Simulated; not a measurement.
# What other settings do to the phonons of SrCaH2Br2 (built on the sites of a database entry of CaHBr)

Which inputs matter for the phonons of SrCaH2Br2 (built on the sites of a database entry of CaHBr), and which break the run?

Program: an electronic-structure code. Level of theory: DFT PBEsol, scalar-relativistic, plane waves, PAW. Results are calculated unless marked as measured.

Most raw output is cut from this account.

The structure was built from a prototype and need not be the compound's stable phase.

## 1. The starting structure

The structure is tetragonal, space group P4mm (No. 99). Conventional cell: a = 4.027 Å, b = 4.027 Å, c = 7.227 Å, α = 90.00°, β = 90.00°, γ = 90.00°. Nearest to Sr lie 4 H at 2.44 Å and 6 Br at 3.10 to 3.77 Å. Nearest to Ca lie 4 H at 2.36 Å and 6 Br at 3.07 to 3.84 Å and 4 Sr at 3.87 Å. Nearest to H lie 2 Ca at 2.36 Å and 2 Sr at 2.44 Å. Nearest to Br lie 4 Ca at 3.07 Å and 4 H at 3.12 Å and 2 Sr at 3.46 to 3.77 Å. Nearest to Br lie 4 Sr at 3.10 Å and 4 H at 3.29 Å and 2 Ca at 3.39 to 3.84 Å. Farther neighbours and most contacts between anions are not listed.

## 2. Zone-centre response

The cell comes from relaxations at this level that are not shown. The zone centre comes first: it holds the modes that light can see, as far as symmetry allows. The response to a homogeneous field gives the Born charges and the dielectric tensor.

File input.yaml:

```yaml
crystal:
  lattice:
    - [4.0268174854, 0.0, 0.0]
    - [0.0, 4.0268174854, 0.0]
    - [0.0, 0.0, 7.2272374249]
  atoms:
    - { symbol: Sr, position: [0.0, 0.5, 0.1828574892] }
    - { symbol: Ca, position: [0.5, 0.0, 0.8210601517] }
    - { symbol: H, position: [0.0, 0.0, -0.0085810047] }
    - { symbol: H, position: [0.5, 0.5, -0.0085810047] }
    - { symbol: Br, position: [0.0, 0.5, 0.6614129652] }
    - { symbol: Br, position: [0.5, 0.0, 0.3518314034] }
kpoints:
  mp_grid: { grid: [6, 6, 4] }
hamiltonian:
  xc: pbesol
scf:
  occupations: { method: fixed }
output:
  eigenvalues: true
phonons:
  method: dfpt
  dielectric: true
  rigid_motions: translations
```

Run with:

```bash
> dft run input.yaml --threads 8 --pin off --max-ram 14336MiB --backend cpu --events-out ev --progress --plain --runs-dir out
```

Wall time 41 s (8 threads of Arm Neoverse V2, shared host); peak memory 1.2 GiB; 4.9 min of CPU time.

This step gave:

```yaml
gap_on_the_k_mesh: 3.471 eV
volume_per_atom: 19.53 Å³
sum_rule_residual_before_enforcement: 1.31e-4 eV/Å²
miss_of_the_charge_sum_rule: 0.002851 e
estimated_error_of_the_dielectric_tensor: 0.01179
estimated_error_of_the_born_charges: 0.01205 e
point_group: 4mm
highest_optical_mode_at_the_zone_centre_no_lo_to_term: 942.1 cm⁻¹
lowest_optical_zone_centre_mode: 90.96 cm⁻¹
mean_high_frequency_dielectric_constant: 4.272
largest_born_charge_third_of_the_trace: 2.338 e
mean_static_dielectric_constant: 10.40
top_of_the_zone_centre_spectrum_with_the_field: 1036 cm⁻¹
```

Without the LO-TO term. Patterns of degenerate modes are one choice out of their space. Modes at Γ, with each element's share of the kinetic energy:

```tsv
mode	frequency (cm⁻¹)	symmetry	Sr %	Ca %	H %	Br %
1	0.0	acoustic	30	14	1	55
2	0.0	acoustic	30	14	1	55
3	0.0	acoustic	30	14	1	55
4	91.0	E	19	4	0	77
5	91.0	E	19	4	0	77
6	96.1	A1	47	6	0	47
7	98.1	A1	0	20	0	79
8	126.1	E	14	42	1	43
9	126.1	E	14	42	1	43
10	151.8	E	35	40	0	25
11	151.8	E	35	40	0	25
12	177.0	A1	22	59	0	19
13	741.2	E	0	1	99	0
14	741.2	E	0	1	99	0
15	865.3	B1	0	0	100	0
16	909.8	E	0	0	100	0
17	909.8	E	0	0	100	0
18	942.1	A1	0	0	99	0
```

Displacements in mode 4 (91.0 cm⁻¹), the largest set to 1:
```
Sr1  0.18 -0.55  0.00
Ca2 -0.11  0.35  0.00
H3   0.02 -0.13  0.00
H4   0.04 -0.05  0.00
Br5 -0.33  1.00  0.00
Br6  0.18 -0.57  0.00
```

Displacements in mode 8 (126.1 cm⁻¹), the largest set to 1:
```
Sr1 -0.01  0.39  0.00
Ca2 -0.02  1.00  0.00
H3  -0.01  0.40  0.00
H4  -0.01  0.57  0.00
Br5  0.00 -0.30  0.00
Br6  0.01 -0.65  0.00
```

Before it was imposed, the acoustic sum rule was missed by 1.3e-4 eV/Å² and the charge sum rule by 0.0029 e. Small misses are needed for a sound result but don't prove that mesh and cutoff are converged. The lowest optical mode is real, 91.0 cm⁻¹.

## 3. Phonons on a q mesh

The mesh has a single point along some directions, so zone-edge points there are not solved. Linear response on a 2×2×1 q mesh gives force constants as far as a supercell of that size would, and the tensors from the zone-centre run are typed in so that the long-range dipole term is interpolated apart.

input.yaml, the sections that differ from step 2:

```yaml
phonons:
  method: dfpt
  qmesh: [2, 2, 1]
  temperatures: { t_max: 1000, t_step: 50 }
  qpath:
    path:
      - [[0.0, 0.0, 0.0], [0.0, 0.5, 0.0], [0.5, 0.5, 0.0], [0.0, 0.0, 0.0], [0.0, 0.0, 0.5], [0.0, 0.5, 0.5], [0.5, 0.5, 0.5], [0.0, 0.0, 0.5]]
      - [[0.0, 0.5, 0.0], [0.0, 0.5, 0.5]]
      - [[0.5, 0.5, 0.0], [0.5, 0.5, 0.5]]
    npoints: 10
  non_analytic_term:
    high_frequency_dielectric_tensor: [[4.249, 0.0, 0.0], [0.0, 4.249, 0.0], [0.0, 0.0, 4.3187]]
    born_effective_charges:
      - { species: Sr, tensor: [[2.2092, 0.0, 0.0], [0.0, 2.2092, 0.0], [0.0, 0.0, 2.268]] }
      - { species: Ca, tensor: [[2.4047, 0.0, 0.0], [0.0, 2.4047, 0.0], [0.0, 0.0, 2.2056]] }
      - { species: H, tensor: [[-1.0014, 0.0, 0.0], [0.0, -0.9482, 0.0], [0.0, 0.0, -0.9567]] }
      - { species: H, tensor: [[-0.9482, 0.0, 0.0], [0.0, -1.0014, 0.0], [0.0, 0.0, -0.9567]] }
      - { species: Br, tensor: [[-1.3751, 0.0, 0.0], [0.0, -1.3751, 0.0], [0.0, 0.0, -1.2867]] }
      - { species: Br, tensor: [[-1.2892, 0.0, 0.0], [0.0, -1.2892, 0.0], [0.0, 0.0, -1.2734]] }
    source: "zone-centre run at this cell"
# crystal, kpoints, hamiltonian, scf, output: as in step 2
```

It took 61 s on 8 threads; peak memory 0.82 GiB.

Numbers from this step:

```
sum-rule residual before enforcement                          : 4.88e-5 eV/Å²
lowest mode on the q mesh (acoustic modes at Γ apart)         : 61.07 cm⁻¹
highest frequency at a solved wavevector (no LO-TO term at Γ) : 991.1 cm⁻¹
```

Frequencies (cm⁻¹) solved at each irreducible wavevector; negative means imaginary. Frequencies by wavevector, by row:

```tsv
q in reciprocal lattice units	star	mode 1	mode 2	mode 3	mode 4	mode 16	mode 17	mode 18
0 0 0	1	0	0	0	91	909.8	909.8	942.1
0 -0.5 0	2	61.1	62.6	84.8	100.8	880.6	895.9	948.4
-0.5 -0.5 0	1	82.9	84.6	84.6	86.5	860.6	923.6	991.1
```

Symmetry leaves 3 wavevectors to solve. The lowest mode among them, the acoustic zeros apart, lies at q = (0, -0.5, 0) and is real, 61.1 cm⁻¹.

## 4. Test: a smaller cell

The change under test: a smaller cell. A smaller cell should stiffen most modes. Against the base run the input also has its own field response in place of the typed tensors and a cap on SCF iterations.

File input.yaml:

```yaml
crystal:
  lattice:
    - [3.8254766111, 0.0, 0.0]
    - [0.0, 3.8254766111, 0.0]
    - [0.0, 0.0, 6.8658755537]
  atoms:
    - { symbol: Sr, position: [0.0, 0.5, 0.1828574892] }
    - { symbol: Ca, position: [0.5, 0.0, 0.8210601517] }
    - { symbol: H, position: [0.0, 0.0, -0.0085810047] }
    - { symbol: H, position: [0.5, 0.5, -0.0085810047] }
    - { symbol: Br, position: [0.0, 0.5, 0.6614129652] }
    - { symbol: Br, position: [0.5, 0.0, 0.3518314034] }
kpoints:
  mp_grid: { grid: [6, 6, 4] }
hamiltonian:
  xc: pbesol
scf:
  occupations: { method: fixed }
  max_iter: 60
output:
  eigenvalues: true
phonons:
  method: dfpt
  dielectric: true
  rigid_motions: translations
  qmesh: [2, 2, 1]
  temperatures: { t_max: 1000, t_step: 50 }
  qpath:
    path:
      - [[0.0, 0.0, 0.0], [0.0, 0.5, 0.0], [0.5, 0.5, 0.0], [0.0, 0.0, 0.0], [0.0, 0.0, 0.5], [0.0, 0.5, 0.5], [0.5, 0.5, 0.5], [0.0, 0.0, 0.5]]
      - [[0.0, 0.5, 0.0], [0.0, 0.5, 0.5]]
      - [[0.5, 0.5, 0.0], [0.5, 0.5, 0.5]]
    npoints: 10
```

The job ended after 69 s (8 threads; peak memory 1.1 GiB).

The run finished. A setting was moved off its sound value on purpose, so it serves as a test and not as the result.

The fault put into the input: a cell 5 % too short on each side.

## 5. Test: cold smearing 0.2 eV

The change under test: cold smearing 0.2 eV. Smearing changes how the states near the Fermi level or the gap screen a displacement. Against the base run the input also has no typed dielectric and Born tensors.

input.yaml: that of step 4 with these lines changed.

```diff
@@ -2,5 +2,5 @@
   lattice:
-    - [3.8254766111, 0.0, 0.0]
-    - [0.0, 3.8254766111, 0.0]
-    - [0.0, 0.0, 6.8658755537]
+    - [4.0268174854, 0.0, 0.0]
+    - [0.0, 4.0268174854, 0.0]
+    - [0.0, 0.0, 7.2272374249]
   atoms:
@@ -17,4 +17,3 @@
 scf:
-  occupations: { method: fixed }
-  max_iter: 60
+  occupations: { method: cold, width: 0.2 }
 output:
@@ -23,4 +22,2 @@
   method: dfpt
-  dielectric: true
-  rigid_motions: translations
   qmesh: [2, 2, 1]
```

The job ended after 58 s (8 threads; peak memory 0.82 GiB; 7.4 min of CPU time).

This step gave:

- sum-rule residual before enforcement: 1.49e-4 eV/Å²

Frequencies (cm⁻¹) solved at each irreducible wavevector; negative means imaginary. Frequencies by wavevector, by row:

```tsv
q in reciprocal lattice units	star	mode 1	mode 2	mode 3	mode 4	mode 16	mode 17	mode 18
0 0 0	1	0	0	0	91	909.8	909.8	942.1
0 -0.5 0	2	61.1	62.6	84.8	100.8	880.6	895.9	948.4
-0.5 -0.5 0	1	82.9	84.6	84.6	86.5	860.6	923.6	991.1
```

Without the LO-TO term. Patterns of degenerate modes are one choice out of their space. Modes at Γ, with each element's share of the kinetic energy:

(Unchanged from step 2.)

With cold smearing 0.2 eV the modes on the same q mesh, paired by rank, move by less than 0.1 cm⁻¹. The gap is many times the width, so the smearing changes the occupations by next to nothing.

## 6. Summary of results

| Property | Result |
| --- | --- |
| highest optical mode at the zone centre (no LO-TO term), base | 942 cm⁻¹ |
| lowest optical zone-centre mode, base | 91.0 cm⁻¹ |
| highest optical mode at the zone centre (no LO-TO term), cold smearing 0.2 eV | 942 cm⁻¹ |
| lowest optical zone-centre mode, cold smearing 0.2 eV | 91.0 cm⁻¹ |

**Reading.** Of the tests that ran, the largest move (192.7 cm⁻¹) comes with a smaller cell. With a smaller cell the modes on the same q mesh, paired by rank, move by up to 192.7 cm⁻¹, and the result is not to be trusted. With cold smearing 0.2 eV the modes on the same q mesh, paired by rank, move by less than 0.1 cm⁻¹. The gap is many times the width, so the smearing changes the occupations by next to nothing. The q mesh is too sparse to interpolate, so only the solved wavevectors are given. The program warns that the interpolation holds no quadrupole term, so branches close to Γ can be off in this crystal. The starting cell was built on a prototype and not taken from a measurement, so the phase need not exist. These are harmonic frequencies at zero temperature: anharmonic shifts, linewidths and thermal expansion are left out.

[Logs are printed without paths, hosts, clocks, repeated set-up lines and the standing remarks that a program may print on its own settings, such as how far it seeks lower states.]

[Hosts, paths, dates, database ids (printed as entryN), source tags and the programs' standing remarks are cut or masked in the printed files.]
